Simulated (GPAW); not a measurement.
# Screening of a field by 1T-SbTeI monolayer, part 2 of 3

Wanted: the out-of-plane polarisability of 1T-SbTeI monolayer.

GPAW 26.7.0; GPAW, PAW setups; layer in a repeated cell with vacuum, relaxation of atoms and in-plane cell (the session's first sound run).

So far, dipole along the normal (e·Å): step 2 (relaxing the atoms) 0.0622; step 3 (plane waves, PBE) 0.0403; step 4 (In a field) -0.0674.

### 5. Field on

Level of this step: GPAW, PAW setups; slab in vacuum (GPAW).

Contents of run.py:

```python
import json
import numpy as np
from ase import Atoms
from gpaw import GPAW, PW
from gpaw.external import ConstantElectricField

slab = Atoms(
    ['I', 'Sb', 'Te'],
    positions=[
        [2.15786, 1.24584, 7.00000],
        [0.00000, -0.00000, 9.03259],
        [-0.00000, 2.49168, 10.70519]],
    cell=[[4.31572, -0.0, 0.0], [-2.15785, 3.73752, 0.0], [0.0, 0.0, 17.7052]],
    pbc=[True, True, False])

slab.calc = GPAW(mode=PW(400), xc='PBE', kpts={'size': (9, 9, 1), 'gamma': True},
                 occupations={'name': 'fermi-dirac', 'width': 0.05}, nbands='160%',
                 convergence={'density': 1e-05}, maxiter=200,
                 poissonsolver={'dipolelayer': 'xy'},
                 external=ConstantElectricField(-0.1, [0, 0, 1]),
                 symmetry={'tolerance': 1e-3}, txt='slab.txt')
result = {}
energy = slab.get_potential_energy()
fermi = slab.calc.get_fermi_level()
v = slab.calc.get_electrostatic_potential().mean((0, 1)) - fermi
n = slab.calc.get_pseudo_density().mean((0, 1))
L = slab.cell[2, 2]
z = np.arange(len(v)) * L / len(v)
low, high = slab.positions[:, 2].min(), slab.positions[:, 2].max()
below, above = np.interp([low - 4.8, high + 4.8], z, v)
slopes = [np.interp(x, z, np.gradient(v, z)) for x in (low - 4.8, high + 4.8)]
eps = np.array([[slab.calc.get_eigenvalues(k, s) for k in range(len(slab.calc.get_ibz_k_points()))]
                for s in range(slab.calc.get_number_of_spins())]) - fermi
top, bottom = eps[eps < 0].max(), eps[eps > 0].min()
dipole = slab.get_dipole_moment()[2]
print(f'energy {energy:.4f} eV, Fermi level {fermi:.4f} eV, dipole {dipole:.5f} e A')
print(f'potential 4.8 A off the faces, from the Fermi level: lower {below:.4f} eV, upper {above:.4f} eV')
print(f'slope of the potential there: lower {slopes[0]:.5f}, upper {slopes[1]:.5f} eV/A')
print(f'nearest levels on the mesh: {top:.4f} and {bottom:.4f} eV')
print('magnetic moment', round(slab.get_magnetic_moment(), 3))
result.update(energy=energy, fermi=fermi, dipole=dipole, below=below, above=above, slopes=slopes, edges=[top, bottom],
              z=z.tolist(), v=v.tolist(), n=n.tolist(), positions=slab.positions.tolist(),
              forces=slab.get_forces(apply_constraint=False).tolist(), moments=slab.get_magnetic_moments().tolist())
json.dump(result, open('result.json', 'w'))
```

On the command line:

```sh
$ OMP_NUM_THREADS=1 OPENBLAS_NUM_THREADS=1 python run.py
```

What it wrote:

```text
energy -9.7089 eV, Fermi level -1.1396 eV, dipole -0.01351 e A
potential 4.8 A off the faces, from the Fermi level: lower 4.7578 eV, upper 4.9093 eV
slope of the potential there: lower -0.00010, upper 0.00030 eV/A
nearest levels on the mesh: -0.6421 and 0.5402 eV
magnetic moment 0.0
```

Elapsed: 69 s, on 1 thread of Arm Neoverse V1, shared host; peak memory 0.32 GiB.

This step gave:

```yaml
dipole_along_the_normal: -0.01351 e·Å
levels_nearest_the_fermi_level_on_the_mesh: -0.6421, 0.5402 eV from the Fermi level
potential_below_the_slab_the_applied_field_s_own_ramp_left_out: 4.758 eV from the Fermi level
potential_above_the_slab_the_applied_field_s_own_ramp_left_out: 4.909 eV from the Fermi level
```

The electrostatic potential energy of an electron (without an applied field's), less the Fermi level, planar mean by z:

```
z (Å)  electrostatic potential energy of an electron (without an applied field's), less the Fermi level, planar mean (eV)
    0                                                                                                                4.83
    1                                                                                                                4.76
    2                                                                                                                4.76
    3                                                                                                                4.76
    4                                                                                                                4.75
    5                                                                                                                4.63
    6                                                                                                                2.30
    7                                                                                                               -13.0
    8                                                                                                              -0.623
    9                                                                                                               -12.4
   10                                                                                                               -4.39
   11                                                                                                               -9.02
   12                                                                                                                3.65
   13                                                                                                                4.83
   14                                                                                                                4.90
   15                                                                                                                4.91
   16                                                                                                                4.91
   17                                                                                                                4.91
```

The dipole is now -0.0135 e Å, against 0.040 in the run without a field.

### 6. Field on

Changes to run.py since step 5:

```diff
@@ -19,3 +19,3 @@
                  poissonsolver={'dipolelayer': 'xy'},
-                 external=ConstantElectricField(-0.1, [0, 0, 1]),
+                 external=ConstantElectricField(-0.05, [0, 0, 1]),
                  symmetry={'tolerance': 1e-3}, txt='slab.txt')
```

What it wrote:

```text
energy -9.7089 eV, Fermi level -1.1368 eV, dipole 0.01343 e A
potential 4.8 A off the faces, from the Fermi level: lower 4.9048 eV, upper 4.7540 eV
slope of the potential there: lower -0.00011, upper 0.00027 eV/A
nearest levels on the mesh: -0.6414 and 0.5392 eV
magnetic moment 0.0
```

Run time: 68 s. Hardware: 1 thread; peak memory 0.32 GiB.

The electrostatic potential energy of an electron (without an applied field's), less the Fermi level, planar mean by z:

z (Å), electrostatic potential energy of an electron (without an applied field's), less the Fermi level, planar mean (eV) and a bar from the least value:
```
      0.0        4.8 ##############################
      0.5        4.9 ##############################
      1.0        4.9 ##############################
      1.5        4.9 ##############################
      2.0        4.9 ##############################
      2.5        4.9 ##############################
      3.0        4.9 ##############################
      3.5        4.9 ##############################
      4.0        4.9 ##############################
      4.5        4.9 ##############################
      5.0        4.8 ##############################
      5.5        4.3 #############################
      6.0        2.4 ##########################
      6.5       -4.5 ##############
      7.0      -12.9 
      7.5       -5.4 #############
      8.0       -0.6 #####################
      8.5       -4.9 #############
      9.0      -12.4 #
      9.5       -7.0 ##########
     10.0       -4.4 ##############
     10.5      -11.5 ##
     11.0       -9.1 ######
     11.5        0.0 ######################
     12.0        3.5 ############################
     12.5        4.4 #############################
     13.0        4.7 ##############################
     13.5        4.7 ##############################
     14.0        4.7 ##############################
     14.5        4.8 ##############################
     15.0        4.8 ##############################
     15.5        4.8 ##############################
     16.0        4.8 ##############################
     16.5        4.8 ##############################
     17.0        4.8 ##############################
     17.5        4.8 ##############################
```

### 7. Field on

Changes to run.py since step 6:

```diff
@@ -19,3 +19,3 @@
                  poissonsolver={'dipolelayer': 'xy'},
-                 external=ConstantElectricField(-0.05, [0, 0, 1]),
+                 external=ConstantElectricField(0.05, [0, 0, 1]),
                  symmetry={'tolerance': 1e-3}, txt='slab.txt')
```

What it wrote:

```text
energy -9.7129 eV, Fermi level -1.1320 eV, dipole 0.06728 e A
potential 4.8 A off the faces, from the Fermi level: lower 5.1998 eV, upper 4.4448 eV
slope of the potential there: lower -0.00014, upper 0.00021 eV/A
nearest levels on the mesh: -0.6398 and 0.5372 eV
magnetic moment 0.0
```

Elapsed: 73 s, on 1 thread; peak memory 0.32 GiB.

### 8. Field on

Changes to run.py since step 7:

```diff
@@ -19,3 +19,3 @@
                  poissonsolver={'dipolelayer': 'xy'},
-                 external=ConstantElectricField(0.05, [0, 0, 1]),
+                 external=ConstantElectricField(0.1, [0, 0, 1]),
                  symmetry={'tolerance': 1e-3}, txt='slab.txt')
```

What it wrote:

```text
energy -9.7169 eV, Fermi level -1.1299 eV, dipole 0.09419 e A
potential 4.8 A off the faces, from the Fermi level: lower 5.3478 eV, upper 4.2908 eV
slope of the potential there: lower -0.00015, upper 0.00019 eV/A
nearest levels on the mesh: -0.6391 and 0.5361 eV
magnetic moment 0.0
```

Elapsed: 68 s, on 1 thread; peak memory 0.32 GiB.

Table of electrostatic potential energy of an electron (without an applied field's), less the Fermi level, planar mean by z:

z (Å), electrostatic potential energy of an electron (without an applied field's), less the Fermi level, planar mean (eV) and a bar from the least value:
```
      0.0        4.8 #############################
      0.5        5.3 ##############################
      1.0        5.3 ##############################
      1.5        5.3 ##############################
      2.0        5.3 ##############################
      2.5        5.3 ##############################
      3.0        5.3 ##############################
      3.5        5.3 ##############################
      4.0        5.3 ##############################
      4.5        5.3 ##############################
      5.0        5.2 ##############################
      5.5        4.8 #############################
      6.0        2.8 ##########################
      6.5       -4.2 ##############
      7.0      -12.6 
      7.5       -5.2 ############
      8.0       -0.5 ####################
      8.5       -4.9 #############
      9.0      -12.4 
      9.5       -7.1 #########
     10.0       -4.6 #############
     10.5      -11.7 #
     11.0       -9.4 #####
     11.5       -0.3 ####################
     12.0        3.1 ##########################
     12.5        4.0 ############################
     13.0        4.2 ############################
     13.5        4.3 ############################
     14.0        4.3 ############################
     14.5        4.3 ############################
     15.0        4.3 ############################
     15.5        4.3 ############################
     16.0        4.3 ############################
     16.5        4.3 ############################
     17.0        4.3 ############################
     17.5        4.5 #############################
```

The dipole is now 0.0942 e Å, against 0.040 in the run without a field.

### 9. In a field

Changes to run.py since step 8:

```diff
@@ -19,3 +19,3 @@
                  poissonsolver={'dipolelayer': 'xy'},
-                 external=ConstantElectricField(0.1, [0, 0, 1]),
+                 external=ConstantElectricField(0.2, [0, 0, 1]),
                  symmetry={'tolerance': 1e-3}, txt='slab.txt')
```

What it wrote:

```text
energy -9.7290 eV, Fermi level -1.1265 eV, dipole 0.14798 e A
potential 4.8 A off the faces, from the Fermi level: lower 5.6448 eV, upper 3.9843 eV
slope of the potential there: lower -0.00019, upper 0.00015 eV/A
nearest levels on the mesh: -0.6374 and 0.5340 eV
magnetic moment 0.0
```

Elapsed: 70 s, on 1 thread; peak memory 0.32 GiB.

Table of electrostatic potential energy of an electron (without an applied field's), less the Fermi level, planar mean by z:

```
z (Å)  electrostatic potential energy of an electron (without an applied field's), less the Fermi level, planar mean (eV)
  0.0                                                                                                                4.81
  0.5                                                                                                                5.64
  1.0                                                                                                                5.64
  1.5                                                                                                                5.64
  2.0                                                                                                                5.64
  2.5                                                                                                                5.64
  3.0                                                                                                                5.64
  3.5                                                                                                                5.64
  4.0                                                                                                                5.64
  4.5                                                                                                                5.61
  5.0                                                                                                                5.50
  5.5                                                                                                                5.04
  6.0                                                                                                                3.07
  6.5                                                                                                               -3.96
  7.0                                                                                                               -12.4
  7.5                                                                                                               -5.04
  8.0                                                                                                              -0.375
  8.5                                                                                                               -4.86
  9.0                                                                                                               -12.4
  9.5                                                                                                               -7.19
 10.0                                                                                                               -4.73
 10.5                                                                                                               -11.9
 11.0                                                                                                               -9.65
 11.5                                                                                                              -0.588
 12.0                                                                                                                2.81
 12.5                                                                                                                3.70
 13.0                                                                                                                3.92
 13.5                                                                                                                3.97
 14.0                                                                                                                3.98
 14.5                                                                                                                3.98
 15.0                                                                                                                3.98
 15.5                                                                                                                3.98
 16.0                                                                                                                3.98
 16.5                                                                                                                3.98
 17.0                                                                                                                3.98
 17.5                                                                                                                4.33
```

The dipole is now 0.148 e Å, against 0.040 in the run without a field.

(Part 2 of 3 ends here.)

[Logs are printed without paths, hosts, clocks, repeated set-up lines and the standing remarks that a program may print on its own settings, such as how far it seeks lower states.]

[Hosts, paths, dates, database ids (printed as entryN), source tags and the programs' standing remarks are cut or masked in the printed files.]
